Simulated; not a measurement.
**Bands, cutoff and cost in G0W0 for Be5Pt (F-43m)**

How do accuracy and time trade against each other in G0W0 on Be5Pt (F-43m)?

Program: an electronic-structure code. Level of theory: G0W0 on LDA, plane waves, PAW. Results are calculated unless marked as measured.

### 1. The structure

Symmetry: F-43m, No. 216, cubic system. Conventional cell: a = 5.963 Å, b = 5.963 Å, c = 5.963 Å, α = 90.00°, β = 90.00°, γ = 90.00°. Nearest to Be lie 12 Be at 2.47 Å and 4 Pt at 2.58 Å. Be has 9 Be at 2.10 to 2.47 Å and 3 Pt at 2.47 Å nearest. Pt has 16 Be at 2.47 to 2.58 Å nearest. Farther neighbours are not listed.

The cell and positions are those that the Materials Project relaxed with its own functionals (PBE, PBE+U or r2SCAN), kept fixed. Spin-orbit coupling is left out unless a step names it.

### 2. 138 empty bands, screening to 110 eV

Now the one-shot GW correction: screening in the RPA, then the self-energy of the levels asked for. This step takes hard PAW files.

Contents of input.yaml:

```yaml
crystal:
  lattice:
    - [0.0, 2.98130207, 2.98130207]
    - [2.98130207, 0.0, 2.98130207]
    - [2.98130207, 2.98130207, 0.0]
  atoms:
    - { symbol: Be, position: [0.25, 0.25, 0.25] }
    - { symbol: Be, position: [0.62426262, 0.62426262, 0.12721213] }
    - { symbol: Be, position: [0.62426262, 0.12721213, 0.62426262] }
    - { symbol: Be, position: [0.12721213, 0.62426262, 0.62426262] }
    - { symbol: Be, position: [0.62426262, 0.62426262, 0.62426262] }
    - { symbol: Pt, position: [0.0, 0.0, 0.0] }
kpoints:
  mp_grid: { grid: [6, 6, 6] }
hamiltonian:
  xc: lda
  pseudopotentials: { kind: paw, source: dft }
scf:
  occupations: { method: fixed }
gw:
  n_empty_bands: 138
  ecut_chi: 110.0
  qp_bands: [v2, c2]
  qp_kpoints: band_edges
  screening: { model: contour_deformation }
```

On the command line:

```bash
dft run input.yaml --threads 4 --pin off --max-ram 138240MiB --backend cuda --events-out ev --progress --plain --runs-dir out --devices 1 --max-vram 26GiB
```

Numbers of over 12 decimals in the logs are rounded to 6 here.

What it wrote:

```text
GPUs: using 1 of 1 available (devices: 1).
Engine: dft, x86_64-unknown-linux-gnu
Pseudopotentials: kind: paw
Pseudopotential: Be, paw, valence charge 4, recommended cutoff 960 eV (normal), Be.paw
Pseudopotential: Pt, paw, valence charge 18, recommended cutoff 570 eV (normal), Pt.paw
Functional definition: SPW92
  exchange = slater_x
  correlation = pw_c
device memory: the entry about to start is reckoned to put 1.4 GiB on a device that reports 73.3 GiB free (of which the cap on the GPU budget leaves the run 26.0 GiB)
GPU FFT provider: cuFFT
GPU libraries: cuBLAS 13.8.2, cuFFT 12.4.0, cuSOLVER 12.3.4
Crystal: 6 atoms, lattice volume = 52.997 Å³
Basis set: ecut = 960 eV, 3527 PW (Γ)
Bands: 25, of which v1, the nominal top of the filled ones, is band 19 counted from 1 (18 counted from 0)
Symmetry: 24 space group operations
Space group: F-43m (ITA 216), of the structure as read, at distance tolerance 3.8e-5 Å
k-points: 16 of 216 (time reversal used)
Non-local potential: Be, projectors of the file, l = 0: 3, l = 1: 2, l = 2: 1
Non-local potential: Pt, projectors of the file, l = 0: 2, l = 1: 2, l = 2: 2, l = 3: 2
PAW form: soft (Blöchl's): semilocal exchange-correlation on the pseudo side does not see the compensation charge
PAW frozen core: Pt, regenerated for the run's functional, and the local potential with it (the file was generated under x = pbe(κ = 0.804, μ = 0.219515), c = pbe(β = 0.066725))
PAW one-centre angular grid: Be, 110 points (default); XC on 64 Gauss nodes
PAW one-centre angular grid: Pt, 590 points (default); XC on 64 Gauss nodes
Initial density: superposition of atomic densities (chi_scale 0.1, normalization cell, long waves kept (reshape's long-wave potential 0.00 eV rms))
Initial wavefunctions: pseudopotential atomic-orbital guess
GPU buffer pool allocated for 262144 grid points (all kernels)
GPU transforms: local potential and band sums: pruned to the plane-wave sphere, on 45×45×45
Functional: x = slater, c = lda
SCF iter   1: F=—  HF=-14272.251442 eV  |F-HF|=—  |Δ(HF+E_count)|=         —  Δρ=2.34e-1  dr2=5.40e1  ethr=3.10e-3  ⟨swp⟩=4.0  Hψ=1599  notcnv=0  defer=57
preconditioner: auto → none  [insulator: Δε(μ)=1.497 eV  Ē_g=9.066 eV  n_scr=14 (ndim 8)  ℏωp=22.8 eV  f_vac=0.000  ε∞_Penn≈7.3]
SCF iter   2: F=—  HF=-14279.445184 eV  |F-HF|=—  |Δ(HF+E_count)|=    7.19e0  Δρ=2.50e-1  dr2=5.65e1  ethr=3.10e-3  ⟨swp⟩=3.9  Hψ=1268  notcnv=0  defer=46
SCF iter   3: F=—  HF=-14262.898013 eV  |F-HF|=—  |Δ(HF+E_count)|=    1.65e1  Δρ=4.83e-2  dr2=2.38e0  ethr=3.10e-3  ⟨swp⟩=3.8  Hψ=1050  notcnv=0  defer=56
SCF iter   4: F=—  HF=-14262.389640 eV  |F-HF|=—  |Δ(HF+E_count)|=   5.08e-1  Δρ=1.92e-2  dr2=2.74e-1  ethr=3.10e-3  ⟨swp⟩=2.0  Hψ=699  notcnv=0  defer=46
SCF iter   5: F=—  HF=-14262.334074 eV  |F-HF|=—  |Δ(HF+E_count)|=   5.56e-2  Δρ=2.16e-3  dr2=2.40e-3  ethr=7.21e-4  ⟨swp⟩=2.1  Hψ=607  notcnv=0  defer=60
SCF iter   6: F=—  HF=-14262.333704 eV  |F-HF|=—  |Δ(HF+E_count)|=   3.70e-4  Δρ=6.69e-4  dr2=1.87e-4  ethr=6.30e-6  ⟨swp⟩=2.0  Hψ=562  notcnv=0  defer=62
SCF iter   7: F=—  HF=-14262.333700 eV  |F-HF|=—  |Δ(HF+E_count)|=   4.27e-6  Δρ=4.92e-4  dr2=2.27e-4  ethr=4.93e-7  ⟨swp⟩=2.0  Hψ=578  notcnv=0  defer=49
SCF iter   8: F=—  HF=-14262.333660 eV  |F-HF|=—  |Δ(HF+E_count)|=   3.98e-5  Δρ=2.09e-4  dr2=4.54e-5  ethr=4.93e-7  ⟨swp⟩=1.8  Hψ=400  notcnv=0  defer=39
SCF iter   9: F=—  HF=-14262.333652 eV  |F-HF|=—  |Δ(HF+E_count)|=   8.46e-6  Δρ=7.49e-5  dr2=6.13e-6  ethr=1.19e-7  ⟨swp⟩=1.4  Hψ=408  notcnv=0  defer=33
SCF iter  10: F=-14262.333650 eV  HF=-14262.333651 eV  |F-HF|=3.09e-8  |Δ(HF+E_count)|=   1.32e-6  Δρ=5.52e-6  dr2=3.47e-8  ethr=2.63e-10  ⟨swp⟩=8.1  Hψ=1959  notcnv=0
SCF 1 converged in 10 iterations: F = -14262.333650 eV  dr2 = 3.47e-8
  greatest PAW one-centre occupation: 0.996 electrons in one spin orbital (limit 2), on the Pt atom at site 5 (counted from 0), in its partial waves of l = 0
device memory: the entry about to start is reckoned to put 1.5 GiB (of the 1.6 GiB reckoned in all, the device holds 0.1 GiB already) on a device that reports 73.1 GiB free (of which the cap on the GPU budget leaves the run 25.9 GiB)
NSCF: frozen V_eff on 16 k-points, pencils in batches of 32, up to order 100
the band table was solved once the SCF had ended and its energy, with any forces and stress, was formed, with the checks that follow a solve (1693 applications of the Hamiltonian). They found nothing against the state; the energy, forces and stress were not computed again (output.eigenvalues in the input reference)
device memory: the entry about to start is reckoned to put 5.8 GiB on a device that reports 73.2 GiB free (of which the cap on the GPU budget leaves the run 26.0 GiB)
NSCF: frozen V_eff on 16 k-points
G₀W₀ screening: q 1/16
[... further progress lines ...]
device memory: the entry about to start is reckoned to put 0.7 GiB on a device that reports 73.1 GiB free (of which the cap on the GPU budget leaves the run 26.0 GiB)
NSCF: frozen V_eff on 1 k-points
device memory: the entry about to start is reckoned to put 0.7 GiB on a device that reports 73.1 GiB free (of which the cap on the GPU budget leaves the run 26.0 GiB)
NSCF: frozen V_eff on 1 k-points
SCF converged after 10 iterations
Free energy (F): -14262.333650 eV
Harris-Foulkes:  -14262.333651 eV  (|F-HF|=3.09e-8)
Internal energy: -14262.333650 eV  (E = F + TS)
E sigma→0 (E₀):  -14262.333650 eV
Fermi energy:    13.216261 eV
--- Per-component energies (eV) ---
  E_band       = -1101.392172
  E_kinetic    = 1113.124008
  E_local      = -3897.224824  (includes V_loc(G=0)·N_el)
  E_nonlocal   = 392.162162
  E_hartree    = 987.789076
  E_xc         = -496.006702
  E_vxc        = -506.571109  (∫ρ·V_xc dr)
  E_paw        = -9141.812831  (= ΣΔE_a)
  E_vpaw       = -178.468376  (= ΣTr[D̂ρ^β])
  E_aug_tail   = -0.000525  (compensation charges beyond the density's cutoff)
  E_ewald      = -3220.828074
  E_core_change = 0.464059  (= ΣΔE_core)
  E_smearing   = -0.000000  (= −TS)
  E_closure    = 0.000000  (closes the sum)
  Σ components = -14262.333650   (vs F -14262.333650, Δ=0.00e0)
--- Band table (eV; the first three rows and the last of 16) ---
  k-point 0: bands = [... 15 lower, 9.2986, 13.0076, 13.0076, 13.0076, 15.9026, 16.5369, 16.5369, 16.5369, ... 2 higher]
  k-point 1: bands = [... 15 lower, 9.2937, 11.6593, 12.8165, 12.8165, 15.9767, 15.9767, 16.1559, 17.4898, ... 2 higher]
  k-point 2: bands = [... 15 lower, 8.8299, 10.4735, 12.0454, 12.0454, 15.7193, 15.7193, 16.4035, 18.3911, ... 2 higher]
  k-point 15: bands = [... 15 lower, 9.0417, 9.1131, 10.0582, 12.2301, 13.5057, 17.3768, 17.4610, 19.5937, ... 2 higher]
--- G₀W₀: contour deformation, 8 samples at zero and on the imaginary axis and 2 off it, 216 q-points, 138 empty bands' worth ---
  eigenvalues of the whole cell's RPA ε∞ on this k-mesh (on a slab, of 1 + 4πα/V) = 23.2929, 23.2929, 23.2929; static W/v taken at q = 0 is 0.042931
  bands read: the sum over 157 bands ends inside a degenerate multiplet in 3 slots, whose members it reads at an even weight; the widest, k=0: bands 156 to 158 (counted from 1) at 2/3 each
  gw.qp_kpoints: band_edges: 11 of 16 stored k-points solved, in 1 pass; an edge of the gap read off the rows below is read off those points alone
    valence top: of the k-points left out ik 4 came nearest to being solved in a further pass, in band 19 (counted from 1, as in the quasiparticle table): it holds the edge there only if its correction is more favourable than any solved in that band by at least 0.839 eV; those differ by 0.135 eV
    conduction bottom: of the k-points left out ik 13 came nearest to being solved in a further pass, in band 20 (counted from 1, as in the quasiparticle table): it holds the edge there only if its correction is more favourable than any solved in that band by at least 0.551 eV; those differ by 0.324 eV
    ik  band        ε_KS         Σx   Σc(E_QP)       V_xc       Z   E_QP_lin       E_QP  E_QP is
     0    18     13.0076   -15.4687     0.5187   -14.9460  0.7774    13.0036    13.0036  root
     0    19     13.0076   -15.4687     0.5187   -14.9460  0.7774    13.0036    13.0036  root
     0    20     15.9026    -8.5225    -4.5242   -13.0733  0.7681    15.9293    15.9293  root
     0    21     16.5369   -11.2933    -3.8058   -15.3900  0.7767    16.8287    16.8278  root
     1    18     12.8165   -15.7262     0.6418   -15.0803  0.7776    12.8122    12.8122  root
     1    19     12.8165   -15.7262     0.6418   -15.0803  0.7776    12.8122    12.8122  root
     1    20     15.9767   -11.7010    -3.6834   -15.6824  0.7708    16.2761    16.2747  root
     1    21     15.9767   -11.7010    -3.6834   -15.6824  0.7708    16.2761    16.2747  root
     2    18     12.0454   -15.4573     1.0383   -14.3575  0.7738    11.9840    11.9840  root
     2    19     12.0454   -15.4573     1.0383   -14.3575  0.7738    11.9840    11.9840  root
     2    20     15.7193   -13.0371    -3.6458   -17.0010  0.7668    16.0390    16.0374  root
     2    21     15.7193   -13.0371    -3.6458   -17.0010  0.7668    16.0390    16.0374  root
     3    18     11.4799   -14.4797     1.2152   -13.1416  0.7707    11.3567    11.3570  root
     3    19     11.4799   -14.4797     1.2152   -13.1416  0.7707    11.3567    11.3570  root
     3    20     15.7706   -13.8505    -3.6679   -17.8514  0.7646    16.1053    16.1036  root
     3    21     15.7706   -13.8505    -3.6679   -17.8514  0.7646    16.1053    16.1036  root
     7    18     10.7494   -20.3123     2.3679   -17.9091  0.7434    10.7141    10.7141  root
     7    19     11.9150   -15.8205     1.1628   -14.5825  0.7734    11.8397    11.8398  root
     7    20     15.4980   -12.8809    -3.6314   -16.8529  0.7659    15.8406    15.8386  root
     7    21     15.9000   -10.0184    -4.1533   -14.3908  0.7673    16.1196    16.1192  root
     8    18     11.3820   -20.8358     2.0744   -18.7569  0.7544    11.3776    11.3776  root
     8    19     13.2163   -14.1415     0.4244   -13.6721  0.7870    13.1712    13.1713  root
     8    20     14.7227   -14.2282    -3.1260   -17.7050  0.7709    15.0751    15.0734  root
     8    21     16.0837    -9.7925    -4.2376   -14.1592  0.7685    16.2130    16.2128  root
[...]
12    18      9.1402   -17.3887     2.7605   -14.4492  0.7386     8.9606     8.9612  root
    12    19     11.3043   -22.3490     2.3490   -20.0122  0.7459    11.3165    11.3165  root
    12    20     13.4964   -17.8025    -2.2940   -20.4331  0.7636    13.8345    13.8330  root
    12    21     18.3891    -5.6785    -5.3421   -11.3486  0.7656    18.7193    18.7171  root
    15    18     10.0582   -23.9538     3.2604   -20.6804  0.7336    10.0453    10.0453  root
    15    19     12.2301   -15.2251     0.8177   -14.3467  0.7720    12.1694    12.1695  root
    15    20     13.5057   -14.6821    -2.5415   -17.5107  0.7696    13.7939    13.7929  root
    15    21     17.3768    -9.3252    -4.7965   -14.4765  0.7638    17.7339    17.7317  root
```

The job ended after 14 s (1 × NVIDIA H100 80GB HBM3 (shared by 3 runs) with 4 threads of AMD EPYC 7R13 (Zen 3), shared host; peak memory 1.4 GiB; 24 s of CPU time).

In the SCF lines HF is the Harris–Foulkes energy and dr2 the Hartree energy of the density residual, in eV; the loop may stop once dr2 is under the threshold and the program's other checks hold. Hψ counts applications of the Hamiltonian.

This step gave:

```yaml
bands_summed: 157
rpa_eps_infinity_on_this_mesh_eigenvalues: 23.29, 23.29, 23.29
plane_waves_in_the_screening_matrix: 137
q_points_in_the_mesh: 216
g0w0_gap_on_the_mesh: 0.6216 eV
k_of_the_valence_top: 0, 0.1667, -0.1667
k_of_the_conduction_bottom: 0.1667, -0.5, -0.3333
starting_gap_on_the_mesh: 0.2801 eV
z_at_the_valence_top: 0.7870
z_at_the_conduction_bottom: 0.7696
least_direct_g0w0_gap_on_the_computed_points: 1.623 eV
```

The gap on the mesh goes from 0.28 eV to 0.62 eV, a correction of +0.34 eV. Between the two edge states, bare exchange in place of the xc potential would open the gap by 3.30 eV, and correlation takes back 2.97 eV.

### 3. 315 empty bands, screening to 190 eV

Bands and screening cutoff are moved together, since each hides the error of the other.

Changes to input.yaml since step 2:

```diff
@@ -20,4 +20,4 @@
 gw:
-  n_empty_bands: 138
-  ecut_chi: 110.0
+  n_empty_bands: 315
+  ecut_chi: 190.0
   qp_bands: [v2, c2]
```

What it wrote:

```text
GPUs: using 1 of 1 available (devices: 1).
[...]
GPU FFT provider: cuFFT
GPU libraries: cuBLAS 13.8.2, cuFFT 12.4.0, cuSOLVER 12.3.4
Crystal: 6 atoms, lattice volume = 52.997 Å³
Basis set: ecut = 960 eV, 3527 PW (Γ)
Bands: 25, of which v1, the nominal top of the filled ones, is band 19 counted from 1 (18 counted from 0)
Symmetry: 24 space group operations
[...]
k-points: 16 of 216 (time reversal used)
[...]
GPU buffer pool allocated for 262144 grid points (all kernels)
[...]
SCF iter   1: F=—  HF=-14272.251442 eV  |F-HF|=—  |Δ(HF+E_count)|=         —  Δρ=2.34e-1  dr2=5.40e1  ethr=3.10e-3  ⟨swp⟩=4.0  Hψ=1599  notcnv=0  defer=57
[...]
SCF iter  10: F=-14262.333650 eV  HF=-14262.333651 eV  |F-HF|=3.09e-8  |Δ(HF+E_count)|=   1.32e-6  Δρ=5.52e-6  dr2=3.47e-8  ethr=2.63e-10  ⟨swp⟩=8.1  Hψ=1959  notcnv=0
SCF 1 converged in 10 iterations: F = -14262.333650 eV  dr2 = 3.47e-8
[...]
NSCF: frozen V_eff on 16 k-points, pencils in batches of 32, up to order 100
[...]
NSCF: frozen V_eff on 16 k-points
G₀W₀ screening: q 1/16
[... further progress lines ...]
[...]
SCF converged after 10 iterations
Free energy (F): -14262.333650 eV
[...]
Internal energy: -14262.333650 eV  (E = F + TS)
E sigma→0 (E₀):  -14262.333650 eV
Fermi energy:    13.216261 eV
[...]
--- Band table (eV; the first three rows and the last of 16) ---
  k-point 0: bands = [... 15 lower, 9.2986, 13.0076, 13.0076, 13.0076, 15.9026, 16.5369, 16.5369, 16.5369, ... 2 higher]
  k-point 1: bands = [... 15 lower, 9.2937, 11.6593, 12.8165, 12.8165, 15.9767, 15.9767, 16.1559, 17.4898, ... 2 higher]
  k-point 2: bands = [... 15 lower, 8.8299, 10.4735, 12.0454, 12.0454, 15.7193, 15.7193, 16.4035, 18.3911, ... 2 higher]
  k-point 15: bands = [... 15 lower, 9.0417, 9.1131, 10.0582, 12.2301, 13.5057, 17.3768, 17.4610, 19.5937, ... 2 higher]
[...]
0    18     13.0076   -15.4687     0.3548   -14.9460  0.7763    12.8394    12.8397  root
     0    19     13.0076   -15.4687     0.3548   -14.9460  0.7763    12.8394    12.8397  root
     0    20     15.9026    -8.5225    -4.6748   -13.0733  0.7683    15.7789    15.7786  root
     0    21     16.5369   -11.2933    -3.9777   -15.3900  0.7749    16.6561    16.6560  root
     1    18     12.8165   -15.7262     0.4765   -15.0803  0.7766    12.6466    12.6470  root
     1    19     12.8165   -15.7262     0.4765   -15.0803  0.7766    12.6466    12.6470  root
     1    20     15.9767   -11.7010    -3.8566   -15.6824  0.7702    16.1017    16.1015  root
     1    21     15.9767   -11.7010    -3.8566   -15.6824  0.7702    16.1017    16.1015  root
[...]
15    18     10.0582   -23.9538     3.0572   -20.6804  0.7313     9.8408     9.8421  root
    15    19     12.2301   -15.2251     0.6553   -14.3467  0.7712    12.0063    12.0070  root
    15    20     13.5057   -14.6821    -2.7339   -17.5107  0.7680    13.6006    13.6004  root
    15    21     17.3768    -9.3252    -4.9710   -14.4765  0.7622    17.5577    17.5571  root
```

It took 30 s on 1 × NVIDIA H100 80GB HBM3 (shared by 3 runs) with 4 threads; peak memory 1.9 GiB.

This step gave:

```yaml
bands_summed: 334
rpa_eps_infinity_on_this_mesh_eigenvalues: 23.26, 23.26, 23.26
plane_waves_in_the_screening_matrix: 331
q_points_in_the_mesh: 216
g0w0_gap_on_the_mesh: 0.5850 eV
k_of_the_valence_top: 0, 0.1667, -0.1667
k_of_the_conduction_bottom: 0.1667, -0.5, -0.3333
starting_gap_on_the_mesh: 0.2801 eV
z_at_the_valence_top: 0.7863
z_at_the_conduction_bottom: 0.7680
least_direct_g0w0_gap_on_the_computed_points: 1.593 eV
```

Against the run with 6×6×6 mesh, 138 empty bands, screening to 110 eV, hard PAW files, the gap moves by −0.04 eV.

### 4. 533 empty bands, screening to 270 eV

Changes to input.yaml since step 3:

```diff
@@ -20,4 +20,4 @@
 gw:
-  n_empty_bands: 315
-  ecut_chi: 190.0
+  n_empty_bands: 533
+  ecut_chi: 270.0
   qp_bands: [v2, c2]
```

What it wrote:

```text
GPUs: using 1 of 1 available (devices: 1).
[...]
GPU FFT provider: cuFFT
GPU libraries: cuBLAS 13.8.2, cuFFT 12.4.0, cuSOLVER 12.3.4
Crystal: 6 atoms, lattice volume = 52.997 Å³
Basis set: ecut = 960 eV, 3527 PW (Γ)
Bands: 25, of which v1, the nominal top of the filled ones, is band 19 counted from 1 (18 counted from 0)
Symmetry: 24 space group operations
[...]
k-points: 16 of 216 (time reversal used)
[...]
1    21     15.9767   -11.7010    -3.9219   -15.6824  0.7698    16.0362    16.0362  root
[...]
15    18     10.0582   -23.9538     2.9647   -20.6804  0.7306     9.7475     9.7496  root
    15    19     12.2301   -15.2251     0.5987   -14.3467  0.7709    11.9493    11.9505  root
    15    20     13.5057   -14.6821    -2.8126   -17.5107  0.7674    13.5218    13.5218  root
    15    21     17.3768    -9.3252    -5.0306   -14.4765  0.7621    17.4978    17.4975  root
[key lines of the parts left out:]
SCF converged after 10 iterations
Free energy (F): -14262.333650 eV
Fermi energy:    13.216261 eV
```

The job ended after 64 s (1 × NVIDIA H100 80GB HBM3 (shared by 3 runs) with 4 threads; peak memory 2.8 GiB; 1.8 min of CPU time).

Numbers from this step:

```yaml
bands_summed: 552
rpa_eps_infinity_on_this_mesh_eigenvalues: 23.25, 23.25, 23.25
plane_waves_in_the_screening_matrix: 531
g0w0_gap_on_the_mesh: 0.5536 eV
k_of_the_valence_top: 0, 0.1667, -0.1667
k_of_the_conduction_bottom: 0, -0.5, -0.5
starting_gap_on_the_mesh: 0.2801 eV
least_direct_g0w0_gap_on_the_computed_points: 1.571 eV
```

Against the run with 6×6×6 mesh, 315 empty bands, screening to 190 eV, hard PAW files, the gap moves by −0.03 eV.

(Part 1 of 2 ends here.)

[Paths, hosts, dates, memory and timing lines, banners, echoed tables and standing remarks are left out of the program output.]

[Logs are printed without paths, hosts, clocks, repeated set-up lines and the standing remarks that a program may print on its own settings, such as how far it seeks lower states.]

[Runs of the session that timed out or met a known fault of the program may be left out.]

[Cells called generated may have been cut or substituted from an entry of the Crystallography Open Database or the Materials Project.]

[Hosts, paths, dates, database ids (printed as entryN), source tags and the programs' standing remarks are cut or masked in the printed files.]
